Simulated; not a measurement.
# YbSb2 (Cmcm): electron–phonon coupling and resistivity, part 2 of 4

Aim: how strongly do electrons couple to phonons in YbSb2 (Cmcm), and what resistivity does that give?

DFT PBEsol, scalar-relativistic, plane waves, PAW; PAW set soft_1.

So far. Step 2 (Relaxation): The largest force is now 0.0026 eV/Å and the largest stress component 0.018 GPa. Step 3 (Relaxing cell and atoms): The largest force is now 0.0026 eV/Å and the largest stress component 0.018 GPa. The relaxed cell has a, b, c = 4.394, 16.324, 4.288 Å (conventional setting).

## (4) Tight relaxation

Phonons are second derivatives about the minimum, so the remaining forces must be small: the thresholds are tightened.

File input.yaml:

```yaml
crystal:
  lattice:
    - [2.1969978801, -8.16209129, 0.0]
    - [2.1969978801, 8.16209129, 0.0]
    - [0.0, 0.0, 4.2877707735]
  atoms:
    - { symbol: Yb, position: [0.8980411669, 0.1019588331, 0.75] }
    - { symbol: Yb, position: [0.1019588331, 0.8980411669, 0.25] }
    - { symbol: Sb, position: [0.5649403237, 0.4350596763, 0.75] }
    - { symbol: Sb, position: [0.4350596763, 0.5649403237, 0.25] }
    - { symbol: Sb, position: [0.2528407184, 0.7471592816, 0.75] }
    - { symbol: Sb, position: [0.7471592816, 0.2528407184, 0.25] }
kpoints:
  mp_grid: { grid: [6, 6, 6] }
hamiltonian:
  xc: pbesol
  pseudopotentials: { kind: paw, paw: { folder: soft_1 }, xc_functional: pbe }
scf:
  occupations: { method: methfessel_paxton, width: 0.2 }
output:
  forces: true
  stress: true
  eigenvalues: true
relax:
  adjacent_minimum: "off"
  f_tol: 0.001
  max_steps: 60
  cell: { stress_tol: 0.01 }
```

Command:

```bash
$ dft run input.yaml --threads 8 --pin off --max-ram 20480MiB --backend cpu --events-out ev --progress --plain --runs-dir out
```

Numbers of over 12 decimals in the logs are rounded to 6 here.

Output:

```text
[the first part of the log is left out]
  E_closure    = -0.000000  (closes the sum)
  Σ components = -52990.437679   (vs F -52990.437679, Δ=0.00e0)
--- Forces (eV/Å), atoms counted from 1 ---
  atom   1  Yb     0.00000000    -0.00009629     0.00000000
  atom   2  Yb    -0.00000000     0.00009629     0.00000000
  atom   3  Sb    -0.00000000    -0.00018330     0.00000000
  atom   4  Sb     0.00000000     0.00018330    -0.00000000
  atom   5  Sb     0.00000000    -0.00051595     0.00000000
[...]
--- Relaxed structure (4 steps of the walk, 4 accepted, 1 SCFs on fresh bases) ---
[...]
cell:  # Å, volume = 152.5380 Å³
    - [2.191931, -8.117879, 0.0]
    - [2.191931, 8.117879, 0.0]
    - [0.0, 0.0, 4.286260]
  atoms:
    - { symbol: Yb, position: [0.898098, 0.101902, 0.750000] }
    - { symbol: Yb, position: [0.101902, 0.898098, 0.25] }
    - { symbol: Sb, position: [0.565166, 0.434834, 0.750000] }
    - { symbol: Sb, position: [0.434834, 0.565166, 0.25] }
    - { symbol: Sb, position: [0.252398, 0.747602, 0.750000] }
    - { symbol: Sb, position: [0.747602, 0.252398, 0.25] }
[key lines of the parts left out:]
P = ⅓ Tr σ = -0.0026 GPa (-0.026 kbar)
```

Elapsed: 34 s, on 8 threads of Arm Neoverse V1, shared host; peak memory 0.98 GiB; 4.3 min of CPU time.

Step by step:

| step | energy less that of the first step (eV) | largest force component (eV/Å) | pressure (GPa) | volume (Å³) |
| --- | --- | --- | --- | --- |
| 1 | 0.0000 | 0.0260 | -0.42 | 153.78 |
| 2 | -0.0021 | 0.0145 | 0.21 | 152.02 |
| 3 | -0.0024 | 0.0027 | 0.00 | 152.55 |
| 4 | -0.0024 | 0.0005 | 0.00 | 152.54 |
| 5 | -0.0021 | 0.0005 | 0.00 | 152.54 |

The log counts 1 steps on a newly chosen plane-wave basis, not all of them marked here; energy and pressure can jump at such steps.

| conventional cell, symmetrised | before | after | change |
| --- | --- | --- | --- |
| a (Å) | 4.394 | 4.384 | -0.2 % |
| b (Å) | 16.324 | 16.236 | -0.5 % |
| c (Å) | 4.288 | 4.286 | -0.0 % |
| volume (Å³/atom) | 25.63 | 25.42 | -0.8 % |

This step gave:

- pressure: -0.002624 GPa
- volume per atom: 25.42 Å³/atom

The largest force is now 5.2e-4 eV/Å and the largest stress component 0.0074 GPa, small enough for phonons.

## (5) Resistivity: q 2×2×2, k 4×4×4, scattering 8×8×8

A first run on coarse meshes.

File input.yaml:

```yaml
crystal:
  lattice:
    - [2.1919306293, -8.1178793178, 0.0]
    - [2.1919306293, 8.1178793178, 0.0]
    - [0.0, 0.0, 4.2862600522]
  atoms:
    - { symbol: Yb, position: [0.8980979018, 0.1019020982, 0.75] }
    - { symbol: Yb, position: [0.1019020982, 0.8980979018, 0.25] }
    - { symbol: Sb, position: [0.5651662219, 0.4348337781, 0.75] }
    - { symbol: Sb, position: [0.4348337781, 0.5651662219, 0.25] }
    - { symbol: Sb, position: [0.2523981286, 0.7476018714, 0.75] }
    - { symbol: Sb, position: [0.7476018714, 0.2523981286, 0.25] }
kpoints:
  mp_grid: { grid: [4, 4, 4] }
hamiltonian:
  xc: pbesol
  pseudopotentials: { kind: paw, paw: { folder: soft_1 }, xc_functional: pbe }
scf:
  occupations: { method: methfessel_paxton, width: 0.2 }
output:
  eigenvalues: true
phonons:
  method: dfpt
  qmesh: [2, 2, 2]
  temperatures: { t_max: 1000, t_step: 50 }
  qpath:
    path:
      - [[0.0, 0.0, 0.0], [-0.5, 0.5, 0.0], [-0.26822672, 0.73177328, 0.0]]
      - [[0.26822672, 0.26822672, 0.0], [0.0, 0.0, 0.0], [0.0, 0.0, 0.5], [0.26822672, 0.26822672, 0.5]]
      - [[-0.26822672, 0.73177328, 0.5], [-0.5, 0.5, 0.5], [-0.5, 0.5, 0.0]]
      - [[0.0, 0.0, 0.0], [0.0, 0.5, 0.0], [0.0, 0.5, 0.5], [0.0, 0.0, 0.5], [-0.5, 0.5, 0.5]]
    npoints: 10
  electrical_resistivity:
    mesh: [8, 8, 8]
    temperatures: [20.0, 50.0, 80.0, 100.0, 150.0, 200.0, 273.0, 300.0, 400.0, 500.0, 600.0, 800.0]
  superconductivity: { mesh: [8, 8, 8], eliashberg_equations: false }
  electron_occupations: "off"
```

Output:

```text
Warning: phonons: the dynamical matrix that this run interpolates holds no multipole term above the dipole-dipole one, and a site of this crystal is no centre of inversion, so its interpolated transverse optical and acoustic branches and sound speeds can stay off near Gamma, and the density of states and the thermodynamics with them. What a run solves at a wave vector of phonons.qpoints, Gamma apart, where the deck admits one, is free of this, and under fd what a larger phonons.supercell samples
[...]
Crystal: 6 atoms, lattice volume = 152.538 Å³
Basis set: ecut = 420 eV, 2971 PW (Γ), exchange–correlation on 120×120×60 points (8 copies of the dense FFT grid, shifted against one another)
Bands: 65, of which v1, the nominal top of the filled ones, is band 54 counted from 1 (53 counted from 0)
Symmetry: 8 space group operations
k-points: 21 of 64
[...]
SCF iter   1: F=—  HF=-52990.698580 eV  |F-HF|=—  |Δ(HF+E_count)|=         —  Δρ=2.78e-2  dr2=1.45e0  ethr=3.10e-3  ⟨swp⟩=7.2  Hψ=6005  notcnv=0
[...]
SCF iter  20: F=-52990.467005 eV  HF=-52990.467005 eV  |F-HF|=7.28e-12  |Δ(HF+E_count)|=  7.28e-12  S|Δr|=    0.00e0  Δρ=3.92e-8  dr2=2.56e-12  ethr=1.00e-12  ⟨swp⟩=6.7  Hψ=7436  notcnv=0
SCF 1 converged in 20 iterations: F = -52990.467005 eV  dr2 = 2.56e-12
[...]
SCF iter   1: F=—  HF=-52990.467058 eV  |F-HF|=—  |Δ(HF+E_count)|=         —  Δρ=1.22e-6  dr2=1.13e-9  ethr=5.53e-8  ⟨swp⟩=5.1  Hψ=11653  notcnv=0
eigensolver tolerance schedule: the retry pair's looser diagonalisation over-reported the residual by 52865.74 of it (diagonalisation noise at 16.66 of the residual, at the tolerance the schedule requests for it); recorded, not acted on — ethr = c·dr2/N_el stays at c = 1.0e-1
[...]
SCF iter   2: F=—  HF=-52990.467005 eV  |F-HF|=—  |Δ(HF+E_count)|=   5.29e-5  S|Δr|=    0.00e0  Δρ=6.15e-7  dr2=2.60e-10  ethr=1.05e-12  ⟨swp⟩=5.0  Hψ=5819  notcnv=0
[...]
SCF iter   8: F=-52990.467005 eV  HF=-52990.467005 eV  |F-HF|=1.46e-11  |Δ(HF+E_count)|=    0.00e0  S|Δr|=    0.00e0  Δρ=5.42e-8  dr2=2.52e-12  ethr=1.00e-12  ⟨swp⟩=5.5  Hψ=4684  notcnv=0
SCF 2 converged in 8 iterations: F = -52990.467005 eV  dr2 = 2.52e-12
phonons: the bands overlap, so this run is a metal and interpolates without the dipole-dipole term. If the crystal is really an insulator or semiconductor, its LO-TO splitting is missing
NSCF: frozen V_eff on 21 k-points
[...]
DFPT response loops at q = (0, 0, 0) (fractional): preconditioner auto → Kerker (q_TF=auto, 2.576 Å⁻¹) (partly filled bands, converged f_vac=0.000); β = 1.00, the filter's whole step (`scf.mixing.beta` (0.50) is not read by the response loops under this deck's `scf.mixing.preconditioner`; to damp them name `kerker` or `kerker_dos`, under which they read `scf.mixing.beta`, and type it under 1.00, their step now; both keys bind the ground state too); Broyden in place of MSR1
[...]
SCF iter   1: F=—  HF=-52990.698580 eV  |F-HF|=—  |Δ(HF+E_count)|=         —  Δρ=2.78e-2  dr2=1.45e0  ethr=3.10e-3  ⟨swp⟩=7.2  Hψ=6005  notcnv=0
[...]
SCF iter  20: F=-52990.467005 eV  HF=-52990.467005 eV  |F-HF|=0.00e0  |Δ(HF+E_count)|=    0.00e0  S|Δr|=    0.00e0  Δρ=3.92e-8  dr2=2.56e-12  ethr=1.00e-12  ⟨swp⟩=3.4  Hψ=3590  notcnv=0
SCF 3 converged in 20 iterations: F = -52990.467005 eV  dr2 = 2.56e-12
[...]
SCF converged after 20 iterations
Stability not checked: this state was not tested for a lower state beside it, because cold or Methfessel-Paxton smearing, or corrected tetrahedra, fill the levels in a way that the test cannot read (fill_not_monotonic; see scf.lower_state_search)
Free energy (F): -52990.467005 eV
[...]
Internal energy: -52990.702723 eV  (E = F + TS)
E sigma→0 (E₀):  -52990.525934 eV
Entropy (-TS):   0.235718 eV (39.286 meV/atom)
Fermi energy:    13.386387 eV
[...]
--- Band table (eV; the first three rows and the last of 21) ---
  k-point 0: bands = [... 50 lower, 13.2082, 13.2381, 13.2510, 13.7459, 14.5004, 14.5213, 15.1169, 15.1368, ... 7 higher]
  k-point 1: bands = [... 50 lower, 13.2014, 13.2053, 13.2562, 13.5136, 14.0445, 14.3850, 14.8869, 15.5333, ... 7 higher]
  k-point 2: bands = [... 50 lower, 13.1748, 13.1748, 13.3893, 13.3893, 13.4346, 13.4346, 13.7444, 13.7444, ... 7 higher]
  k-point 20: bands = [... 50 lower, 13.1747, 13.1747, 13.2493, 13.2493, 13.2862, 13.2862, 15.6521, 15.6521, ... 7 higher]
--- Phonons (Γ-DFPT): 9 representative perturbations + reference (Σ response iterations 48) ---
  ASR residual: 1.488e-5 → 0.000e0 eV/Å²; symmetrization residual: 6.656e-7 eV/Å²
  ASR residual per site (eV/Å²): 9.23e-6 9.23e-6 1.49e-5 1.49e-5 1.27e-5 1.27e-5
  Γ frequencies (cm⁻¹): 0.00 0.00 0.00 46.48 54.40 60.93 62.80 66.53 83.29 105.97 110.19 116.50 117.84 120.73 121.77 131.77 132.01 135.04
--- Phonons (arbitrary-q DFPT): 6 irreducible q on the 2×2×2 mesh ---
  q = [0.0000, 0.0000, 0.0000] (star 1, of the zone-centre solve; hermiticity 2.37e-7, symmetrization 1.48e-12): -0.00 0.00 0.00 46.48 54.40 60.93 62.80 66.53 83.29 105.97 110.19 116.50 117.84 120.73 121.77 131.77 132.01 135.04
  q = [0.0000, 0.0000, -0.5000] (star 1, 9 solved perturbations on 21 of 64 k-point pairs; hermiticity 3.12e-7, symmetrization 3.16e-12): 64.35 64.35 67.83 67.83 81.66 81.66 84.44 84.44 103.79 103.79 112.12 112.12 115.13 115.13 126.58 126.58 132.55 132.55
[...]
sum rule: each row above includes the acoustic sum rule's correction from the zone centre's row sums; it moved no ω² by more than (0.18 cm⁻¹)²
  mesh force constants: q→R imaginary residual 1.00e-17; ASR residual 1.488e-5 → 0.000e0 eV/Å²; symmetrization residual 5.551e-17 eV/Å²
  interpolated dispersion: 114 rows × 18 modes
  density of states and harmonic sums: on the 16×16×14 q-mesh, interpolated from the force constants of a 2×2×2 supercell (no non-analytic term)
  largest difference from the sums on the solved wave vectors: F 8.87e-2 eV, S 1.21e-4 and C_V 3.22e-5 eV/K
  zero-point energy: 0.104881 eV/cell   skipped modes (ω ≤ 0): 3   left out of the sums: 4.65e-5 of the cell's modes: C_V's classical limit lies that fraction below 3 k_B per atom; for a crystal, a wire or a layer, F and S can be off by more, and a phonons.interpolated_qmesh denser along its periods is the remedy for the sampling
--- Electrical resistivity: potentials and phonons of a 2×2×2 supercell ---
  scattering by harmonic phonons alone, with no dipole-dipole term; scattering by other electrons, impurities, surfaces and spin disorder is left out, and so is spin–orbit coupling
  the resistivity is that of a variational response, whose dependence on the energy is improved iteratively
  at the Fermi level of each mesh (of a tensor a third of its trace):
           mesh   spin    states/(eV spin)  plasma energy (eV)         λ      λ_tr    ħω_log (meV)
          8×8×8                     1.3530              3.9444    0.1816    0.2264          10.206
          4×4×4                     1.5971              3.2336    0.1846    0.2639           9.383
  resistivity on the deck's mesh, µΩ·cm:
     T (K)       trace/3  mesh converged            xx            yy            zz    lowest order   relaxation time
     20.00     1.5636e-1              no     7.8223e-2     3.1901e-1     7.1839e-2       2.4031e-1         1.5902e-1
     50.00      1.9287e0              no      1.1037e0      3.6701e0      1.0122e0        2.3414e0          1.8900e0
     80.00      4.4440e0              no      2.6765e0      8.1929e0      2.4625e0        5.0813e0          4.3054e0
    100.00      6.1076e0              no      3.7351e0      1.1158e1      3.4303e0        6.9149e0          5.9007e0
    150.00      1.0109e1              no      6.3079e0      1.8276e1      5.7425e0        1.1459e1          9.7433e0
    200.00      1.3987e1              no      8.8492e0      2.5137e1      7.9753e0        1.6016e1          1.3473e1
    273.00      1.9557e1              no      1.2602e1      3.4869e1      1.1200e1        2.2775e1          1.8830e1
    300.00      2.1602e1              no      1.4011e1      3.8401e1      1.2394e1        2.5316e1          2.0797e1
    400.00      2.9185e1              no      1.9358e1      5.1326e1      1.6872e1        3.4933e1          2.8095e1
    500.00      3.6895e1              no      2.4906e1      6.4308e1      2.1471e1        4.4921e1          3.5524e1
    600.00      4.4935e1              no      3.0666e1      7.7906e1      2.6232e1        5.5317e1          4.3284e1
    800.00      6.1909e1              no      4.2747e1      1.0676e2      3.6218e1        7.6826e1          5.9692e1
  mean free path at 20 K (of a tensor a third of its trace): 2495 nm by what each carries, 1888 by the Fermi surface alone
  Hall coefficient in a weak field at 20 K (a third of the trace): 8.991e-11 m³/C (how far it moves between the two finest meshes is not known); by each state's relaxation time: 1.101e-10 m³/C; by a constant relaxation time: 8.401e-11 m³/C
[...]
the resistivity times a path that all electrons share, by the Fermi surface of the deck's mesh alone (a third of the trace): 2.451e-15 Ω·m²
  not converged in the mesh (λ; λ_tr; the resistivity at 20 K by 153.19 %; the resistivity at 50 K by 110.10 %; the resistivity at 80 K by 97.02 %; the resistivity at 100 K by 93.27 %; the resistivity at 150 K by 88.47 %; the resistivity at 200 K by 86.10 %; the resistivity at 273 K by 84.24 %; the resistivity at 300 K by 83.67 %; the resistivity at 400 K by 82.02 %; the resistivity at 500 K by 79.24 %; the resistivi [...]
  vibrations of 8 cells: unjudged by the run; compare a larger repeat
  the changes of the potential over all sites missed a rigid shift's by 0.00 % (the site terms' by 0.07 %)
  between the force constants' wavevectors the phonons are obtained by Fourier interpolation alone: phonons.electron_occupations is off
--- Superconductivity: potentials and phonons of a 2×2×2 supercell ---
  pairing by harmonic phonons, in the closed forms alone; spin fluctuations are left out, and so is spin–orbit coupling
           mesh         λ    ħω_log (meV)  μ* declared at (meV)
          8×8×8    0.1816          10.206               11.889
          4×4×4    0.1846           9.383               11.070
  λ by the species' shares of the modes' patterns: Yb 0.0574, Sb 0.1242
  transition temperature on the deck's mesh (K), isotropic and anisotropic, restricted to the Fermi surface (FSR) and over the full bandwidth (FBW), and the last with the density of states resolved in a narrower window:
        μ*   McMillan   Allen–Dynes      iso. FSR      iso. FBW    aniso. FSR    aniso. FBW  narrow window
      0.08      0.000         0.000             -             -             -             -              -
      0.10      0.000         0.000             -             -             -             -              -
      0.12      0.000         0.000             -             -             -             -              -
      0.13      0.000         0.000             -             -             -             -              -
      0.14      0.000         0.000             -             -             -             -              -
      0.16      0.000         0.000             -             -             -             -              -
      0.20          -             -             -             -             -             -              -
  not judged without the Eliashberg equations: between neighbouring meshes, the two finest first, λ moves by 1.68 %
  vibrations of 8 cells: unjudged by the run; compare a larger repeat
[...]
```

The job ended after 17 min (8 threads; peak memory 5.9 GiB).

Numbers from this step:

* zero-point energy: 0.1049 eV/cell
* share of imaginary modes in the plain interpolation between solved wavevectors: 0
* highest frequency, solved or plainly interpolated: 141.7 cm⁻¹
* Debye temperature (second moment): 184 K
* resistivity at 300 K: 21.6 μΩ cm, mean of the axes
* coupling constant λ: 0.1816
* density of states at the Fermi level: 1.353 states/eV a spin and cell
* log mean phonon energy ħω_log: 10.21 meV
* transport coupling constant λ_tr: 0.2341, 0.1991, 0.2461 (xx, yy, zz)
* Drude plasma energy: 4.399, 2.367, 4.66 eV (xx, yy, zz)
* resistivity times mean free path: 17.43, 40.57, 15.54 × 10⁻¹⁶ Ω m² (xx, yy, zz)
* second-moment phonon energy ħω₂: 11.89 meV

Some points of the scattering mesh along the symmetry lines, up to three branches each (those of largest λ), at most 39 rows; the frequencies are those of the scattering step, which can differ from the solved and plainly interpolated ones; single rows converge slowly. Mode couplings:

| q1 | q2 | q3 | branch | ħω (meV) | λ_q | half width (meV) |
| --- | --- | --- | --- | --- | --- | --- |
| 0 | 0 | 0.125 | 5 | 6.85 | 0.0265 | 0.00528 |
| 0 | 0 | 0.125 | 13 | 14.85 | 0.0337 | 0.0316 |
| 0 | 0 | 0.125 | 14 | 14.92 | 0.0283 | 0.0268 |
| -0.5 | 0.5 | 0.25 | 13 | 14.61 | 0.0182 | 0.0165 |
| -0.5 | 0.5 | 0.25 | 16 | 16.09 | 0.0157 | 0.0172 |
| -0.5 | 0.5 | 0.25 | 17 | 16.34 | 0.0255 | 0.029 |
| 0 | 0.5 | 0 | 1 | 5.58 | 0.0435 | 0.00576 |
| 0 | 0.5 | 0 | 9 | 13.72 | 0.0141 | 0.0113 |
| 0 | 0.5 | 0 | 14 | 14.27 | 0.0176 | 0.0152 |
| 0 | 0.25 | 0.5 | 1 | 7.04 | 0.0139 | 0.00293 |
| 0 | 0.25 | 0.5 | 2 | 7.04 | 0.0139 | 0.00293 |
| 0 | 0.25 | 0.5 | 17 | 17.27 | 0.0137 | 0.0173 |
| -0.5 | 0.5 | 0.5 | 1 | 7.41 | 0.0145 | 0.00338 |
| -0.5 | 0.5 | 0.5 | 2 | 7.41 | 0.0145 | 0.00338 |
| -0.5 | 0.5 | 0.5 | 3 | 8.54 | 0.0122 | 0.00377 |

By its own test the run is not converged in the mesh. λ = 0.182 and 21.6 μΩ cm at 300 K. The run's own test puts 84 % between its two finest meshes on the component of the resistivity at 300 K that moves most, so it is not converged.

(Part 2 of 4 ends here.)

[Logs are printed without paths, hosts, clocks, repeated set-up lines and the standing remarks that a program may print on its own settings, such as how far it seeks lower states.]

[Hosts, paths, dates, database ids (printed as entryN), source tags and the programs' standing remarks are cut or masked in the printed files.]
